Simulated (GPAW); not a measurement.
# Calculated records

```
! title: A GW chain in GPAW: MgSe (honeycomb monolayer)
! method: DFT, PBE, plane waves, PAW (and 1 further level or step)
! program: GPAW 26.7.0
! settings of one run: cutoff 550 eV, GPAW PAW setups 1.2.1 data release, 9×9×1 k-mesh
! cost: 5 runs, 4.3 min in all on 4 MPI ranks of Arm Neoverse V1, shared host (the runs of this entry)
! notes: Values taken over the cell’s volume include its vacuum. The start is a generated structure, not a measured one. Limits: no spin-orbit coupling. Bands and cutoff are finite, so the gap is not at the basis limit. The miss can reach some tenths of an eV and take either sign; the mesh is an error of its own.
! PBE gap: 2.71 eV, indirect
! G0W0 gap on the mesh: 5.23 eV
! GW settings: 6×6×1 mesh, 138 bands, screening to 48 eV, full frequency, Hilbert transform
! known limits: not at the basis limit; no spin-orbit coupling
CELL_PARAMETERS angstrom
4.31297 0.00000 0.00000
-2.15648 3.73514 0.00000
0.00000 0.00000 11.40000
ATOMIC_POSITIONS crystal
Mg 0.33333 0.66667 0.49928
Se 0.66667 0.33333 0.50071
```

[Paths, hosts, dates, memory and timing lines, banners, echoed tables and standing remarks are left out of the program output.]

[Logs are printed without paths, hosts, clocks, repeated set-up lines and the standing remarks that a program may print on its own settings, such as how far it seeks lower states.]

[Runs of the session that timed out or met a known fault of the program may be left out.]

[Hosts, paths, dates, database ids (printed as entryN), source tags and the programs' standing remarks are cut or masked in the printed files.]
